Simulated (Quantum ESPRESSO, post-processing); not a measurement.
# NiSi2(111), stepped through the number of trilayers, part 7 of 7

What law, if any, do the results for NiSi2(111) follow against the number of trilayers?

Quantum ESPRESSO 7.5; plane-wave DFT, PBE, GBRV ultrasoft pseudopotentials.

So far. Step 8 (Relaxation with pw.x, 6 trilayers): The relaxation lowers the energy by 6 meV an atom. On the free atoms the largest force ends at 0.016 eV/Å. Step 9 (Self-consistent run, 6 trilayers): Inside the slab this potential holds the local part of the pseudopotentials, which can be repulsive at the nuclei; only its value in the vacuum has a meaning of its own.

### 10. Relaxing the ions, 7 trilayers

System of this step: NiSi2(111), 7 trilayers. The cell holds 21 atoms: 14 Si and 7 Ni. Cell: a = 3.857 Å, b = 3.857 Å, c = 36.406 Å, α = 90.0°, β = 90.0°, γ = 120.0°. It derives from NiSi2. Vacuum lies along c.

Contents of m5.relax.in:

```
&control
  prefix = 'm5.relax'
  outdir = './out'
  pseudo_dir = './pseudo'
  nstep = 40
  forc_conv_thr = 0.001
  calculation = 'relax'
/
&system
  ibrav = 0
  nat = 21
  ntyp = 2
  ecutwfc = 40
  ecutrho = 200
  occupations = 'smearing'
  smearing = 'mv'
  degauss = 0.02
/
&electrons
  conv_thr = 1e-08
  mixing_beta = 0.4
  electron_maxstep = 120
  mixing_mode = 'local-TF'
/
&ions
/
ATOMIC_SPECIES
  Si  28.0850  si_pbe_v1.uspp.F.UPF
  Ni  58.6934  ni_pbe_v1.4.uspp.F.UPF
CELL_PARAMETERS angstrom
  3.85686939100000 0.00000000000000 0.00000000000000
  -1.92843469550000 3.34014687213766 0.00000000000000
  0.00000000000000 0.00000000000000 36.40575713438992
ATOMIC_POSITIONS crystal
  Si  0.666666666700 0.333333333300 0.219915686931
  Ni  0.000000000000 0.000000000000 0.241460634090
  Si  0.333333333300 0.666666666700 0.263005581249
  Si  0.000000000000 0.000000000000 0.306095475567
  Ni  0.333333333300 0.666666666700 0.327640422727
  Si  0.666666666700 0.333333333300 0.349185369886
  Si  0.333333333300 0.666666666700 0.392275264204 0 0 0
  Ni  0.666666666700 0.333333333300 0.413820211363 0 0 0
  Si  0.000000000000 0.000000000000 0.435365158522 0 0 0
  Si  0.666666666700 0.333333333300 0.478455052841 0 0 0
  Ni  0.000000000000 0.000000000000 0.500000000000 0 0 0
  Si  0.333333333300 0.666666666700 0.521544947159 0 0 0
  Si  0.000000000000 0.000000000000 0.564634841478 0 0 0
  Ni  0.333333333300 0.666666666700 0.586179788637 0 0 0
  Si  0.666666666700 0.333333333300 0.607724735796 0 0 0
  Si  0.333333333300 0.666666666700 0.650814630114
  Ni  0.666666666700 0.333333333300 0.672359577273
  Si  0.000000000000 0.000000000000 0.693904524433
  Si  0.666666666700 0.333333333300 0.736994418751
  Ni  0.000000000000 0.000000000000 0.758539365910
  Si  0.333333333300 0.666666666700 0.780084313069
K_POINTS automatic
  12 12 1 0 0 0
```

Run with:

```sh
OMP_NUM_THREADS=1 mpirun -n 4 pw.x -nk 4 -in m5.relax.in > m5.relax.out
```

Log:

```text
[banner, memory and clock lines left out]
Program PWSCF v.7.5 starts
[...]
Message from routine setup:
[...]
number of electrons       =       182.00
     number of Kohn-Sham states=          109
     kinetic-energy cutoff     =      40.0000  Ry
     charge density cutoff     =     200.0000  Ry
[...]
number of k points=    19  Marzari-Vanderbilt smearing, width (Ry)=  0.0200
[...]
Dense  grid:   151473 G-vectors     FFT dimensions: (  36,  36, 320)
[...]
negative rho (up, down):  2.462E-03 0.000E+00
     Starting wfcs are  147 randomized atomic wfcs
[...]
negative rho (up, down):  4.066E-02 0.000E+00
[...]
estimated scf accuracy    <     374.87265214 Ry
[...]
negative rho (up, down):  3.198E-02 0.000E+00
[...]
estimated scf accuracy    <       1.04978618 Ry
[...]
negative rho (up, down):  2.101E-02 0.000E+00
[...]
estimated scf accuracy    <       0.45986283 Ry
[...]
negative rho (up, down):  1.184E-02 0.000E+00
[...]
estimated scf accuracy    <       0.19444233 Ry
[...]
negative rho (up, down):  8.217E-03 0.000E+00
[...]
estimated scf accuracy    <       0.01374225 Ry
[...]
negative rho (up, down):  5.168E-03 0.000E+00
[...]
estimated scf accuracy    <       0.00208579 Ry
[...]
negative rho (up, down):  3.699E-03 0.000E+00
[...]
estimated scf accuracy    <       0.00034185 Ry
[...]
negative rho (up, down):  1.171E-03 0.000E+00
[...]
estimated scf accuracy    <       0.00018497 Ry
[...]
negative rho (up, down):  9.817E-04 0.000E+00
[...]
estimated scf accuracy    <       0.00004290 Ry
[...]
negative rho (up, down):  9.426E-04 0.000E+00
[...]
estimated scf accuracy    <       0.00001668 Ry
[...]
negative rho (up, down):  1.014E-03 0.000E+00
[...]
estimated scf accuracy    <       0.00001421 Ry
[...]
negative rho (up, down):  1.078E-03 0.000E+00
[...]
estimated scf accuracy    <       0.00001001 Ry
[...]
negative rho (up, down):  1.266E-03 0.000E+00
[...]
estimated scf accuracy    <       0.00000439 Ry
[...]
negative rho (up, down):  1.463E-03 0.000E+00
[...]
estimated scf accuracy    <       0.00000157 Ry
[...]
negative rho (up, down):  1.575E-03 0.000E+00
[...]
estimated scf accuracy    <       0.00000058 Ry
[...]
negative rho (up, down):  1.692E-03 0.000E+00
[...]
estimated scf accuracy    <       0.00000021 Ry
[...]
negative rho (up, down):  1.718E-03 0.000E+00
[...]
estimated scf accuracy    <       0.00000005 Ry
[...]
negative rho (up, down):  1.729E-03 0.000E+00
[...]
the Fermi energy is     5.8631 ev
!    total energy              =   -2537.69115548 Ry
     estimated scf accuracy    <          5.8E-09 Ry
     smearing contrib. (-TS)   =      -0.00447875 Ry
     internal energy E=F+TS    =   -2537.68667673 Ry
[...]
one-electron contribution =  -18678.34425824 Ry
     hartree contribution      =    9382.76168488 Ry
     xc contribution           =    -309.99141135 Ry
     ewald contribution        =    7067.88730796 Ry
     convergence has been achieved in  18 iterations
     negative rho (up, down):  1.729E-03 0.000E+00
[...]
Total force =     0.052409     Total SCF correction =     0.000143
[...]
negative rho (up, down):  1.746E-03 0.000E+00
[...]
negative rho (up, down):  1.580E-03 0.000E+00
[...]
estimated scf accuracy    <       0.02251293 Ry
[...]
negative rho (up, down):  1.432E-03 0.000E+00
[...]
estimated scf accuracy    <       0.00397014 Ry
[...]
negative rho (up, down):  1.243E-03 0.000E+00
[...]
estimated scf accuracy    <       0.00449382 Ry
[...]
negative rho (up, down):  1.210E-03 0.000E+00
[...]
estimated scf accuracy    <       0.00005699 Ry
[...]
negative rho (up, down):  1.179E-03 0.000E+00
[...]
estimated scf accuracy    <       0.00002786 Ry
[...]
negative rho (up, down):  1.182E-03 0.000E+00
[...]
estimated scf accuracy    <       0.00001054 Ry
[...]
negative rho (up, down):  1.247E-03 0.000E+00
[...]
estimated scf accuracy    <       0.00000551 Ry
[...]
negative rho (up, down):  1.338E-03 0.000E+00
[...]
estimated scf accuracy    <       0.00000316 Ry
[...]
negative rho (up, down):  1.448E-03 0.000E+00
[...]
estimated scf accuracy    <       0.00000235 Ry
[...]
negative rho (up, down):  1.628E-03 0.000E+00
[...]
estimated scf accuracy    <       0.00000118 Ry
[...]
negative rho (up, down):  1.650E-03 0.000E+00
[...]
estimated scf accuracy    <       0.00000012 Ry
[...]
negative rho (up, down):  1.718E-03 0.000E+00
[...]
estimated scf accuracy    <       0.00000006 Ry
[...]
negative rho (up, down):  1.744E-03 0.000E+00
[...]
the Fermi energy is     5.8623 ev
!    total energy              =   -2537.69362866 Ry
     estimated scf accuracy    <          6.0E-09 Ry
     smearing contrib. (-TS)   =      -0.00436343 Ry
     internal energy E=F+TS    =   -2537.68926523 Ry
[...]
one-electron contribution =  -18685.67275008 Ry
     hartree contribution      =    9386.39584021 Ry
     xc contribution           =    -310.00355151 Ry
     ewald contribution        =    7071.59119615 Ry
     convergence has been achieved in  13 iterations
     negative rho (up, down):  1.744E-03 0.000E+00
[...]
Total force =     0.042199     Total SCF correction =     0.000352
[...]
WARNING: bfgs curvature condition failed, Theta= 0.998
[...]
negative rho (up, down):  1.752E-03 0.000E+00
[...]
negative rho (up, down):  1.630E-03 0.000E+00
[...]
estimated scf accuracy    <       0.00770586 Ry
[...]
negative rho (up, down):  1.517E-03 0.000E+00
[...]
estimated scf accuracy    <       0.00140994 Ry
[...]
negative rho (up, down):  1.367E-03 0.000E+00
[...]
estimated scf accuracy    <       0.00136981 Ry
[...]
negative rho (up, down):  1.342E-03 0.000E+00
[...]
estimated scf accuracy    <       0.00001984 Ry
[...]
negative rho (up, down):  1.305E-03 0.000E+00
[...]
estimated scf accuracy    <       0.00001413 Ry
[...]
negative rho (up, down):  1.299E-03 0.000E+00
[...]
estimated scf accuracy    <       0.00000781 Ry
[...]
negative rho (up, down):  1.323E-03 0.000E+00
[...]
estimated scf accuracy    <       0.00000324 Ry
[...]
negative rho (up, down):  1.426E-03 0.000E+00
[...]
estimated scf accuracy    <       0.00000196 Ry
[...]
negative rho (up, down):  1.485E-03 0.000E+00
[...]
estimated scf accuracy    <       0.00000134 Ry
[...]
negative rho (up, down):  1.646E-03 0.000E+00
[...]
estimated scf accuracy    <       0.00000071 Ry
[...]
negative rho (up, down):  1.684E-03 0.000E+00
[...]
estimated scf accuracy    <       0.00000008 Ry
[...]
negative rho (up, down):  1.724E-03 0.000E+00
[...]
estimated scf accuracy    <       0.00000003 Ry
[...]
negative rho (up, down):  1.737E-03 0.000E+00
[...]
estimated scf accuracy    <       0.00000002 Ry
[...]
negative rho (up, down):  1.748E-03 0.000E+00
[...]
the Fermi energy is     5.8616 ev
!    total energy              =   -2537.69564536 Ry
     estimated scf accuracy    <          1.4E-09 Ry
     smearing contrib. (-TS)   =      -0.00424615 Ry
     internal energy E=F+TS    =   -2537.69139921 Ry
[...]
one-electron contribution =  -18691.99617796 Ry
     hartree contribution      =    9389.52274838 Ry
     xc contribution           =    -310.01742265 Ry
     ewald contribution        =    7074.79945302 Ry
     convergence has been achieved in  14 iterations
     negative rho (up, down):  1.748E-03 0.000E+00
[...]
Total force =     0.032288     Total SCF correction =     0.000154
[...]
the Fermi energy is     5.8573 ev
!    total energy              =   -2537.69921852 Ry
     estimated scf accuracy    <          4.8E-11 Ry
     smearing contrib. (-TS)   =      -0.00378119 Ry
     internal energy E=F+TS    =   -2537.69543733 Ry
[...]
one-electron contribution =  -18812.99474475 Ry
     hartree contribution      =    9449.79574190 Ry
     xc contribution           =    -310.11787293 Ry
     ewald contribution        =    7135.62143846 Ry
     convergence has been achieved in  19 iterations
     negative rho (up, down):  1.756E-03 0.000E+00
[...]
Total force =     0.003337     Total SCF correction =     0.000006
[...]
negative rho (up, down):  1.757E-03 0.000E+00
[...]
negative rho (up, down):  1.506E-03 0.000E+00
[...]
estimated scf accuracy    <       0.05661246 Ry
[...]
negative rho (up, down):  1.256E-03 0.000E+00
[...]
estimated scf accuracy    <       0.01213835 Ry
[...]
negative rho (up, down):  9.961E-04 0.000E+00
[...]
estimated scf accuracy    <       0.01122720 Ry
[...]
negative rho (up, down):  9.577E-04 0.000E+00
[...]
estimated scf accuracy    <       0.00015083 Ry
[...]
negative rho (up, down):  9.206E-04 0.000E+00
[...]
estimated scf accuracy    <       0.00006972 Ry
[...]
negative rho (up, down):  9.197E-04 0.000E+00
[...]
estimated scf accuracy    <       0.00002649 Ry
[...]
negative rho (up, down):  9.999E-04 0.000E+00
[...]
estimated scf accuracy    <       0.00001483 Ry
[...]
negative rho (up, down):  1.108E-03 0.000E+00
[...]
estimated scf accuracy    <       0.00001010 Ry
[...]
negative rho (up, down):  1.251E-03 0.000E+00
[...]
estimated scf accuracy    <       0.00000498 Ry
[...]
negative rho (up, down):  1.514E-03 0.000E+00
[...]
estimated scf accuracy    <       0.00000475 Ry
[...]
negative rho (up, down):  1.596E-03 0.000E+00
[...]
estimated scf accuracy    <       0.00000043 Ry
[...]
negative rho (up, down):  1.668E-03 0.000E+00
[...]
estimated scf accuracy    <       0.00000021 Ry
[...]
negative rho (up, down):  1.741E-03 0.000E+00
[...]
estimated scf accuracy    <       0.00000010 Ry
[...]
negative rho (up, down):  1.747E-03 0.000E+00
[...]
estimated scf accuracy    <       0.00000001 Ry
[...]
negative rho (up, down):  1.754E-03 0.000E+00
[...]
estimated scf accuracy    <          4.1E-09 Ry
[...]
negative rho (up, down):  1.759E-03 0.000E+00
[...]
estimated scf accuracy    <          1.7E-09 Ry
[...]
negative rho (up, down):  1.760E-03 0.000E+00
[...]
estimated scf accuracy    <          1.9E-10 Ry
[...]
negative rho (up, down):  1.761E-03 0.000E+00
[...]
```

The job ended after 1.7 h (4 MPI ranks of Arm Neoverse V1, shared host; peak memory 1.9 GiB).

Relaxation path:

```tsv
step	energy less that of the first step (eV)	largest force (eV/Å)
1	0.0000	0.6466
2	-0.0336	0.5534
3	-0.0611	0.4516
4	-0.0879	0.2978
5	-0.1024	0.1018
6	-0.1037	0.0923
7	-0.1051	0.0763
8	-0.1064	0.0506
9	-0.1070	0.0477
10	-0.1073	0.0544
11	-0.1077	0.0554
12	-0.1082	0.0504
13	-0.1090	0.0437
14	-0.1097	0.0391
15	-0.1099	0.0383
16	-0.1101	0.0269
17	-0.1102	0.0111
```

The atoms that moved most (Å):

```tsv
atom	dx	dy	dz	length
Si1	0.000	0.000	0.127	0.127
Si21	0.000	0.000	-0.127	0.127
Ni2	0.000	0.000	0.046	0.046
Ni20	0.000	0.000	-0.046	0.046
Si3	0.000	0.000	-0.032	0.032
Si19	0.000	0.000	0.032	0.032
Si4	0.000	0.000	0.005	0.005
Si18	0.000	0.000	-0.005	0.005
```

The relaxation lowers the energy by 5 meV an atom. On the free atoms the largest force ends at 0.011 eV/Å.

This step gave:

```
free energy  : -34527.1573 eV
Fermi energy : 5.857 eV
```

### 11. Self-consistent run, 7 trilayers

Contents of m5.esm.in:

```
&control
  prefix = 'm5.esm'
  outdir = './out'
  pseudo_dir = './pseudo'
  calculation = 'scf'
  tprnfor = .true.
/
&system
  ibrav = 0
  nat = 21
  ntyp = 2
  ecutwfc = 40
  ecutrho = 200
  occupations = 'smearing'
  smearing = 'mv'
  degauss = 0.02
  assume_isolated = 'esm'
  esm_bc = 'bc1'
/
&electrons
  conv_thr = 1e-08
  mixing_beta = 0.25
  electron_maxstep = 160
  mixing_mode = 'local-TF'
  mixing_ndim = 12
/
ATOMIC_SPECIES
  Si  28.0850  si_pbe_v1.uspp.F.UPF
  Ni  58.6934  ni_pbe_v1.4.uspp.F.UPF
CELL_PARAMETERS angstrom
  3.85686939100000 0.00000000000000 0.00000000000000
  -1.92843469550000 3.34014687213766 0.00000000000000
  0.00000000000000 0.00000000000000 36.40575713438992
ATOMIC_POSITIONS crystal
  Si  0.666666666700 0.333333333300 -0.276607067800
  Ni  0.000000000000 0.000000000000 -0.257275053600
  Si  0.333333333300 0.666666666700 -0.237868263100
  Si  0.000000000000 0.000000000000 -0.193762172500
  Ni  0.333333333300 0.666666666700 -0.172357154700
  Si  0.666666666700 0.333333333300 -0.150854905800
  Si  0.333333333300 0.666666666700 -0.107724735800
  Ni  0.666666666700 0.333333333300 -0.086179788600
  Si  0.000000000000 0.000000000000 -0.064634841500
  Si  0.666666666700 0.333333333300 -0.021544947200
  Ni  0.000000000000 0.000000000000 0.000000000000
  Si  0.333333333300 0.666666666700 0.021544947200
  Si  0.000000000000 0.000000000000 0.064634841500
  Ni  0.333333333300 0.666666666700 0.086179788600
  Si  0.666666666700 0.333333333300 0.107724735800
  Si  0.333333333300 0.666666666700 0.150854905800
  Ni  0.666666666700 0.333333333300 0.172357154700
  Si  0.000000000000 0.000000000000 0.193762172500
  Si  0.666666666700 0.333333333300 0.237868263100
  Ni  0.000000000000 0.000000000000 0.257275053600
  Si  0.333333333300 0.666666666700 0.276607067800
K_POINTS automatic
  12 12 1 0 0 0
```

Run with:

```sh
OMP_NUM_THREADS=1 mpirun -n 4 pw.x -nk 4 -in m5.esm.in > m5.esm.out
```

Log:

```text
[banner, memory and clock lines left out]
Program PWSCF v.7.5 starts
[...]
Message from routine setup:
[...]
number of electrons       =       182.00
     number of Kohn-Sham states=          109
     kinetic-energy cutoff     =      40.0000  Ry
     charge density cutoff     =     200.0000  Ry
[...]
number of k points=    19  Marzari-Vanderbilt smearing, width (Ry)=  0.0200
[...]
Dense  grid:   151473 G-vectors     FFT dimensions: (  36,  36, 320)
[...]
negative rho (up, down):  2.454E-03 0.000E+00
     Starting wfcs are  147 randomized atomic wfcs
[...]
negative rho (up, down):  1.702E-02 0.000E+00
[...]
estimated scf accuracy    <     370.77118182 Ry
[...]
negative rho (up, down):  8.298E-02 0.000E+00
[...]
estimated scf accuracy    <     159.92670566 Ry
[...]
negative rho (up, down):  5.860E-02 0.000E+00
[...]
estimated scf accuracy    <      82.27312579 Ry
[...]
negative rho (up, down):  2.674E-02 0.000E+00
[...]
estimated scf accuracy    <      46.98118228 Ry
[...]
negative rho (up, down):  2.764E-02 0.000E+00
[...]
estimated scf accuracy    <      16.27890423 Ry
[...]
negative rho (up, down):  2.714E-02 0.000E+00
[...]
estimated scf accuracy    <      15.67472680 Ry
[...]
negative rho (up, down):  2.281E-02 0.000E+00
[...]
estimated scf accuracy    <      18.67068105 Ry
[...]
negative rho (up, down):  2.994E-02 0.000E+00
[...]
estimated scf accuracy    <      44.85849917 Ry
[...]
negative rho (up, down):  3.466E-02 0.000E+00
[...]
estimated scf accuracy    <      17.70596143 Ry
[...]
negative rho (up, down):  3.422E-02 0.000E+00
[...]
estimated scf accuracy    <       1.30692386 Ry
[...]
negative rho (up, down):  3.531E-02 0.000E+00
[...]
estimated scf accuracy    <       1.51663707 Ry
[...]
negative rho (up, down):  4.557E-02 0.000E+00
[...]
estimated scf accuracy    <       1.72899854 Ry
[...]
negative rho (up, down):  1.414E-03 0.000E+00
[...]
estimated scf accuracy    <       0.00001663 Ry
[...]
negative rho (up, down):  1.405E-03 0.000E+00
[...]
estimated scf accuracy    <       0.00001789 Ry
[...]
negative rho (up, down):  1.651E-03 0.000E+00
[...]
estimated scf accuracy    <       0.00000561 Ry
[...]
negative rho (up, down):  1.713E-03 0.000E+00
[...]
estimated scf accuracy    <       0.00000347 Ry
[...]
negative rho (up, down):  1.727E-03 0.000E+00
[...]
estimated scf accuracy    <       0.00000028 Ry
[...]
negative rho (up, down):  1.725E-03 0.000E+00
[...]
estimated scf accuracy    <       0.00000026 Ry
[...]
negative rho (up, down):  1.744E-03 0.000E+00
[...]
estimated scf accuracy    <       0.00000024 Ry
[...]
negative rho (up, down):  1.756E-03 0.000E+00
[...]
estimated scf accuracy    <       0.00000005 Ry
[...]
negative rho (up, down):  1.762E-03 0.000E+00
[...]
estimated scf accuracy    <       0.00000003 Ry
[...]
negative rho (up, down):  1.766E-03 0.000E+00
[...]
the Fermi energy is    -4.5369 ev
!    total energy              =   -2537.69925822 Ry
     estimated scf accuracy    <          2.3E-09 Ry
     smearing contrib. (-TS)   =      -0.00374614 Ry
     internal energy E=F+TS    =   -2537.69551208 Ry
[...]
one-electron contribution =  121959.75699792 Ry
     hartree contribution      =  -61006.10507429 Ry
     xc contribution           =    -310.12432924 Ry
     ewald contribution        =  -63181.22310647 Ry
     convergence has been achieved in  55 iterations
     negative rho (up, down):  1.766E-03 0.000E+00
[...]
Total force =     0.006245     Total SCF correction =     0.000077
[...]
```

Run time: 29 min. Hardware: 4 MPI ranks; peak memory 1.9 GiB; 1.9 h of CPU time.

Read from the output:

```
Fermi energy                                                   : -4.537 eV
vacuum line at the lower end of the cell, over the Fermi level : 4.537 eV
vacuum line at the upper end of the cell, over the Fermi level : 4.537 eV
```

Inside the slab this potential holds the local part of the pseudopotentials, which can be repulsive at the nuclei; only its value in the vacuum has a meaning of its own.

### 12. The series side by side

The series in one table:

```tsv
the number of trilayers	energy (eV)	work function (eV)
2 trilayers	-9863.7213	4.562
3 trilayers	-14796.4607	4.528
4 trilayers	-19729.1293	4.581
5 trilayers	-24661.7791	4.588
6 trilayers	-29594.4615	4.543
7 trilayers	-34527.1573	4.537
```

### 13. The arithmetic

γ = intercept/(2A) = 1.5651 eV / (2 × 12.883 Å²) × 16.02 = 0.97 J/m².

### 14. Outcome

| Item | Value |
| --- | --- |
| surface energy from the intercept | 0.97 J/m² |
| work function at 7 trilayers | 4.54 eV |

What this shows: The series holds 6 members; surface energy from the intercept: 0.97 J/m²; work function at 7 trilayers: 4.54 eV (PBE, GBRV ultrasoft). A line through the energies of all but the thinnest slab has a slope of -4932.6725 eV a layer and leaves residuals that spread over 33 meV, worth 0.02 J/m². The work function spans 4.53 to 4.59 eV and over the last three members 0.05 eV. Unreconstructed faces. One mesh, so part of the swing with thickness is sampling.

[Logs are printed without paths, hosts, clocks, repeated set-up lines and the standing remarks that a program may print on its own settings, such as how far it seeks lower states.]

[Hosts, paths, dates, database ids (printed as entryN), source tags and the programs' standing remarks are cut or masked in the printed files.]

[Maps of the electrostatic potential energy from the unnamed code leave out the sawtooth potential of an applied field or a dipole correction, so their vacuum need not be flat; planar profiles and work functions include it.]
